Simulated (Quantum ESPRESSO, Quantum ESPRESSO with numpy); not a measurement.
# Carriers in ZnS (2H polytype, cell built by hand), part 2 of 2

Aim: where do the bands of ZnS (2H polytype, cell built by hand) have their extrema, how heavy are electrons and holes, and what Seebeck coefficient follows?

Quantum ESPRESSO 7.5; DFT PBEsol, scalar-relativistic, plane waves, GBRV ultrasoft pseudopotentials.

So far. Step 6 (Bands along a path): On this path the gap is direct, 2.17 eV, with the valence top at Γ and the conduction bottom at Γ. Step 7 (Curvature at the band edges): The refined gap is 2.165 eV, within a few meV of the value on the ground-state mesh.

### 8. Boltzmann transport at constant relaxation time (continued)

Rigid bands, constant relaxation time; rows that the mesh does not resolve are left out; y agrees with x. Transport, by row, the first 40 of 46 rows:

| T (K) | doping (cm^-3, + holes) | mu - E_VBM (eV) | S x (uV/K) | S z (uV/K) | sigma/tau x (1/(Ω m s)) | sigma/tau z (1/(Ω m s)) | kappa_e/tau x (W/(m K s)) | kappa_e/tau z (W/(m K s)) | S² sigma/tau x (W/(m K² s)) | S² sigma/tau z (W/(m K² s)) | R_H, B along z (cm³/C) | Lorenz number (1e-8 V²/K²) | conductivity mass (m_e) | minority/majority carriers | mean S with tau ~ 1/DOS (uV/K) |
| --- | --- | --- | --- | --- | --- | --- | --- | --- | --- | --- | --- | --- | --- | --- | --- |
| 300 | -1.00e21 | 3.214 | -32.8 | -43.3 | 6.49e19 | 7.22e19 | 5.00e14 | 5.74e14 | 6.97e10 | 1.35e11 | -0.00646 | 2.6 | 0.419 | 5.60e-56 | 30.6 |
| 300 | -3.00e20 | 2.845 | -15 | -14.7 | 2.48e19 | 3.12e19 | 1.82e14 | 2.27e14 | 5.62e9 | 6.75e9 | -0.0209 | 2.44 | 0.314 | 3.00e-49 | -3 |
| 300 | -1.00e20 | 2.539 | -26.9 | -27.7 | 1.08e19 | 1.31e19 | 7.76e13 | 9.40e13 | 7.87e9 | 1.00e10 | -0.0625 | 2.39 | 0.243 | 1.20e-43 | -11.7 |
| 300 | -3.00e19 | 2.345 | -57.1 | -59.2 | 3.86e18 | 4.43e18 | 2.65e13 | 3.04e13 | 1.26e10 | 1.55e10 | -0.208 | 2.29 | 0.209 | 7.60e-40 | -30.3 |
| 300 | -3.00e18 | 2.19 | -188.2 | -189.5 | 4.31e17 | 4.80e17 | 2.51e12 | 2.82e12 | 1.53e10 | 1.72e10 | -2.08 | 1.94 | 0.189 | 3.10e-36 | -145.3 |
| 300 | -1.00e18 | 2.152 | -275 | -276.5 | 1.45e17 | 1.61e17 | 8.17e11 | 9.13e11 | 1.10e10 | 1.23e10 | -6.27 | 1.88 | 0.188 | 3.90e-35 | -230.9 |
| 300 | -1.00e17 | 2.089 | -469.4 | -471.2 | 1.46e16 | 1.61e16 | 8.07e10 | 9.00e10 | 3.21e9 | 3.58e9 | -62.8 | 1.85 | 0.187 | 4.60e-33 | -424.8 |
| 300 | 1.00e17 | 0.1636 | 757.1 | 768.4 | 2.86e15 | 1.90e15 | 1.59e10 | 1.20e10 | 1.64e9 | 1.12e9 | 101 | 1.91 | 1.11 | 4.70e-33 | 709.7 |
| 300 | 1.00e18 | 0.104 | 558.8 | 570.1 | 2.86e16 | 1.90e16 | 1.59e11 | 1.20e11 | 8.93e9 | 6.19e9 | 10.1 | 1.92 | 1.11 | 4.60e-35 | 511.5 |
| 300 | 3.00e18 | 0.0752 | 464.4 | 475.7 | 8.58e16 | 5.72e16 | 4.78e11 | 3.62e11 | 1.85e10 | 1.29e10 | 3.34 | 1.92 | 1.11 | 5.10e-36 | 417.2 |
| 300 | 1.00e19 | 0.0429 | 361.5 | 373.2 | 2.86e17 | 1.91e17 | 1.60e12 | 1.21e12 | 3.74e10 | 2.66e10 | 0.996 | 1.93 | 1.11 | 4.40e-37 | 314.7 |
| 300 | 3.00e19 | 0.0113 | 269.5 | 281.8 | 8.56e17 | 5.76e17 | 4.89e12 | 3.71e12 | 6.22e10 | 4.57e10 | 0.326 | 1.97 | 1.11 | 4.30e-38 | 223.6 |
| 300 | 1.00e20 | -0.031 | 175.2 | 189.2 | 2.82e18 | 1.95e18 | 1.71e13 | 1.31e13 | 8.65e10 | 6.98e10 | 0.092 | 2.08 | 1.11 | 2.50e-39 | 131.6 |
| 300 | 3.00e20 | -0.0875 | 106.8 | 121.7 | 8.08e18 | 6.08e18 | 5.42e13 | 4.27e13 | 9.21e10 | 9.00e10 | 0.0274 | 2.26 | 1.14 | 9.40e-41 | 67.3 |
| 300 | 1.00e21 | -0.1921 | 61.6 | 69.3 | 2.54e19 | 2.24e19 | 1.78e14 | 1.58e14 | 9.63e10 | 1.08e11 | 0.00794 | 2.34 | 1.16 | 4.90e-43 | 40.1 |
| 600 | -1.00e21 | 3.192 | -61.8 | -67.3 | 6.41e19 | 7.29e19 | 1.08e15 | 1.24e15 | 2.45e11 | 3.31e11 | -0.00639 | 2.82 | 0.42 | 2.50e-28 | 44 |
| 600 | -3.00e20 | 2.838 | -31.8 | -30.2 | 2.46e19 | 3.08e19 | 3.67e14 | 4.46e14 | 2.49e10 | 2.80e10 | -0.021 | 2.46 | 0.317 | 8.00e-25 | -1.1 |
| 600 | -1.00e20 | 2.531 | -54.2 | -57.3 | 1.06e19 | 1.29e19 | 1.47e14 | 1.77e14 | 3.12e10 | 4.23e10 | -0.0629 | 2.3 | 0.248 | 9.10e-22 | -24.5 |
| 600 | -3.00e19 | 2.331 | -107.1 | -110.5 | 3.74e18 | 4.32e18 | 4.68e13 | 5.50e13 | 4.29e10 | 5.27e10 | -0.209 | 2.1 | 0.215 | 1.50e-19 | -66.5 |
| 600 | -1.00e19 | 2.223 | -178.8 | -181.8 | 1.32e18 | 1.50e18 | 1.54e13 | 1.79e13 | 4.23e10 | 4.97e10 | -0.628 | 1.95 | 0.204 | 3.60e-18 | -130.1 |
| 600 | -3.00e18 | 2.14 | -272.8 | -275.6 | 4.07e17 | 4.60e17 | 4.52e12 | 5.24e12 | 3.03e10 | 3.49e10 | -2.09 | 1.87 | 0.199 | 5.80e-17 | -221.1 |
| 600 | -1.00e18 | 2.078 | -364.4 | -367.2 | 1.37e17 | 1.54e17 | 1.50e12 | 1.73e12 | 1.81e10 | 2.08e10 | -6.28 | 1.84 | 0.198 | 5.90e-16 | -312 |
| 600 | -1.00e17 | 1.956 | -561.5 | -564.3 | 1.37e16 | 1.54e16 | 1.49e11 | 1.72e11 | 4.32e9 | 4.91e9 | -62.8 | 1.83 | 0.197 | 6.20e-14 | -508.7 |
| 600 | 1.00e17 | 0.3834 | 857.1 | 877.1 | 2.70e15 | 2.06e15 | 3.22e10 | 2.70e10 | 1.99e9 | 1.58e9 | 87.9 | 2.04 | 1.13 | 6.20e-14 | 801.1 |
| 600 | 1.00e18 | 0.2643 | 658.8 | 678.7 | 2.70e16 | 2.06e16 | 3.22e11 | 2.70e11 | 1.17e10 | 9.48e9 | 8.78 | 2.04 | 1.13 | 6.20e-16 | 602.8 |
| 600 | 3.00e18 | 0.2073 | 564.2 | 584.1 | 8.11e16 | 6.18e16 | 9.67e11 | 8.10e11 | 2.58e10 | 2.11e10 | 2.93 | 2.04 | 1.13 | 6.90e-17 | 508.3 |
| 600 | 1.00e19 | 0.1443 | 460.9 | 480.8 | 2.70e17 | 2.06e17 | 3.23e12 | 2.70e12 | 5.74e10 | 4.76e10 | 0.876 | 2.04 | 1.13 | 6.10e-18 | 405.1 |
| 600 | 3.00e19 | 0.0854 | 367.6 | 387.4 | 8.09e17 | 6.20e17 | 9.71e12 | 8.14e12 | 1.09e11 | 9.30e10 | 0.29 | 2.05 | 1.13 | 6.50e-19 | 312.1 |
| 600 | 1.00e20 | 0.0161 | 268.3 | 287.8 | 2.67e18 | 2.09e18 | 3.26e13 | 2.75e13 | 1.93e11 | 1.73e11 | 0.0853 | 2.08 | 1.14 | 5.10e-20 | 214.3 |
| 600 | 3.00e20 | -0.0598 | 185.7 | 203.4 | 7.86e18 | 6.43e18 | 9.91e13 | 8.46e13 | 2.71e11 | 2.66e11 | 0.0274 | 2.13 | 1.14 | 3.90e-21 | 135.9 |
| 600 | 1.00e21 | -0.1791 | 112 | 123.5 | 2.53e19 | 2.29e19 | 3.31e14 | 2.99e14 | 3.18e11 | 3.49e11 | 0.00806 | 2.17 | 1.15 | 1.20e-22 | 76.8 |
| 900 | -3.00e20 | 2.822 | -54.5 | -51.1 | 2.44e19 | 3.02e19 | 5.98e14 | 7.06e14 | 7.24e10 | 7.86e10 | -0.0211 | 2.68 | 0.321 | 1.70e-16 | -0.3 |
| 900 | -1.00e20 | 2.517 | -81.2 | -84.5 | 1.04e19 | 1.26e19 | 2.08e14 | 2.50e14 | 6.82e10 | 8.97e10 | -0.0634 | 2.22 | 0.254 | 2.60e-14 | -38.8 |
| 900 | -3.00e19 | 2.306 | -147.5 | -151.9 | 3.57e18 | 4.18e18 | 6.38e13 | 7.60e13 | 7.78e10 | 9.64e10 | -0.211 | 2 | 0.224 | 1.30e-12 | -98.7 |
| 900 | -1.00e19 | 2.18 | -227.8 | -232.1 | 1.25e18 | 1.44e18 | 2.11e13 | 2.50e13 | 6.50e10 | 7.78e10 | -0.632 | 1.89 | 0.214 | 2.00e-11 | -174.3 |
| 900 | -3.00e18 | 2.071 | -325.9 | -330 | 3.83e17 | 4.40e17 | 6.28e12 | 7.43e12 | 4.07e10 | 4.79e10 | -2.11 | 1.84 | 0.21 | 2.70e-10 | -270.5 |
| 900 | -1.00e18 | 1.981 | -418.9 | -423 | 1.28e17 | 1.47e17 | 2.09e12 | 2.47e12 | 2.25e10 | 2.63e10 | -6.32 | 1.83 | 0.209 | 2.60e-9 | -362.9 |
| 900 | -1.00e17 | 1.8 | -616.6 | -620.6 | 1.29e16 | 1.48e16 | 2.08e11 | 2.46e11 | 4.90e9 | 5.68e9 | -63.2 | 1.82 | 0.209 | 2.70e-7 | -560.3 |
| 900 | 1.00e17 | 0.6269 | 918.6 | 937.2 | 2.61e15 | 2.18e15 | 4.64e10 | 4.02e10 | 2.20e9 | 1.91e9 | 84 | 2 | 1.14 | 2.70e-7 | 860.6 |
| 900 | 1.00e18 | 0.4482 | 720.3 | 738.8 | 2.61e16 | 2.18e16 | 4.64e11 | 4.01e11 | 1.35e10 | 1.19e10 | 8.4 | 2 | 1.14 | 2.70e-9 | 662.4 |

Mean of the diagonal. Table of Seebeck coefficient by p-type doping:

| p-type doping (cm^-3) | 300 K (μV/K) | 600 K (μV/K) | 900 K (μV/K) |
| --- | --- | --- | --- |
| 1.0e17 | 761 | 864 | 925 |
| 1.0e18 | 563 | 665 | 726 |
| 3.0e18 | 468 | 571 | 632 |
| 1.0e19 | 365 | 468 | 528 |
| 3.0e19 | 274 | 374 | 434 |
| 1.0e20 | 180 | 275 | 333 |
| 3.0e20 | 112 | 192 | 244 |
| 1.0e21 | 64.2 | 116 | 156 |

The density of states by energy, zero at the valence-band maximum; read off at these points:

energy (eV), density of states (states/eV/cell) and a bar:
```
    -1.48       4.97 ##############################
    -1.40       4.29 ##########################
    -1.20       3.64 ######################
    -1.00       3.09 ###################
    -0.80       2.18 #############
    -0.60       1.49 #########
    -0.40       1.05 ######
    -0.20       0.70 ####
     0.00       0.05 
     0.20       0.00 
     0.40       0.00 
     0.60       0.00 
     0.80       0.00 
     1.00       0.00 
     1.20       0.00 
     1.40       0.00 
     1.60       0.00 
     1.80       0.00 
     2.00       0.00 
     2.20       0.01 
     2.40       0.02 
     2.60       0.03 
     2.80       0.05 
     3.00       0.09 #
     3.20       0.39 ##
     3.40       0.90 #####
     3.60       1.79 ###########
```

Settings: bands on 18×18×8 points, 1203 star functions (5 a point), sums on 105×105×55; no shift of the gap.

The thermal density-of-states mass of electrons, 0.18 mₑ, agrees with 0.17 mₑ from the curvature and the valley count.

### 9. Summary of results

| Quantity | Value |
| --- | --- |
| gap | 2.165 eV, direct |
| valence-band maximum | Γ |
| conduction-band minimum | Γ |
| electron masses (mₑ) | 0.156, 0.18, 0.18 |
| hole masses along [100], from the top branch down (mₑ) | 1.53, 0.172, 1.3 |
| hole masses along [001], from the top branch down (mₑ) | 1.52, 1.52, 0.142 |
| Seebeck coefficient at 300 K, p-type 1e19 cm⁻³ (x, y, z) | 362, 362, 373 µV/K |

In words: ZnS (2H polytype, cell built by hand) has a direct gap of 2.16 eV at this level, from Γ to Γ, with conductivity masses of 0.17 mₑ (from the curvature) for electrons and 1.1 mₑ (thermal average) for holes. The valence top is 2-fold degenerate, so holes have several branches whose masses depend on direction. At 1e20 cm⁻³ and 300 K the power factor over τ is larger for holes, by a factor of 9.4; equal relaxation times are assumed, which favours heavy bands. Between 1e17 and 1e18 cm⁻³ the Seebeck coefficient of holes falls by 198 µV/K, the (k/e) ln 10 = 198 µV/K a decade of a non-degenerate gas. The Lorenz number goes from 1.91 there (1.86 for one parabolic band at constant τ) to 2.34 at 1e21 cm⁻³, near the degenerate limit of 2.44, in 1e-8 V²/K². Semilocal functionals usually give gaps that are too small, and light masses that are too light along with them. The cell was built by hand with ideal stacking and relaxed free-standing, without a substrate.

Wall times in the study that this comes from, which may hold more runs than are used here (Quantum ESPRESSO's pw.x, PBEsol, ZnS, 4 atoms, cutoff 45 Ry), all on 4 MPI ranks of Intel Xeon at 2.70GHz, shared host:

| run | k-mesh | dense mesh | runs | wall time |
| --- | --- | --- | --- | --- |
| SCF | 6×6×4 | – | 1 | 14 s |
| cell relaxation | 9×9×4 | – | 1 | 2.9 min |
| SCF | 9×9×4 | – | 1 | 24 s |
| states at fixed density | 18×18×8 | 18×18×8 | 1 | 48 s |
| bands at fixed density | – | – | 2 | 21 to 32 s each |

Each time is that of one step. Some steps read the files of earlier runs, which need not all be listed here.

[Launcher and loader lines and one remark on files are left out of these logs.]

[Logs are printed without paths, hosts, clocks, repeated set-up lines and the standing remarks that a program may print on its own settings, such as how far it seeks lower states.]

[Hosts, paths, dates, database ids (printed as entryN), source tags and the programs' standing remarks are cut or masked in the printed files.]
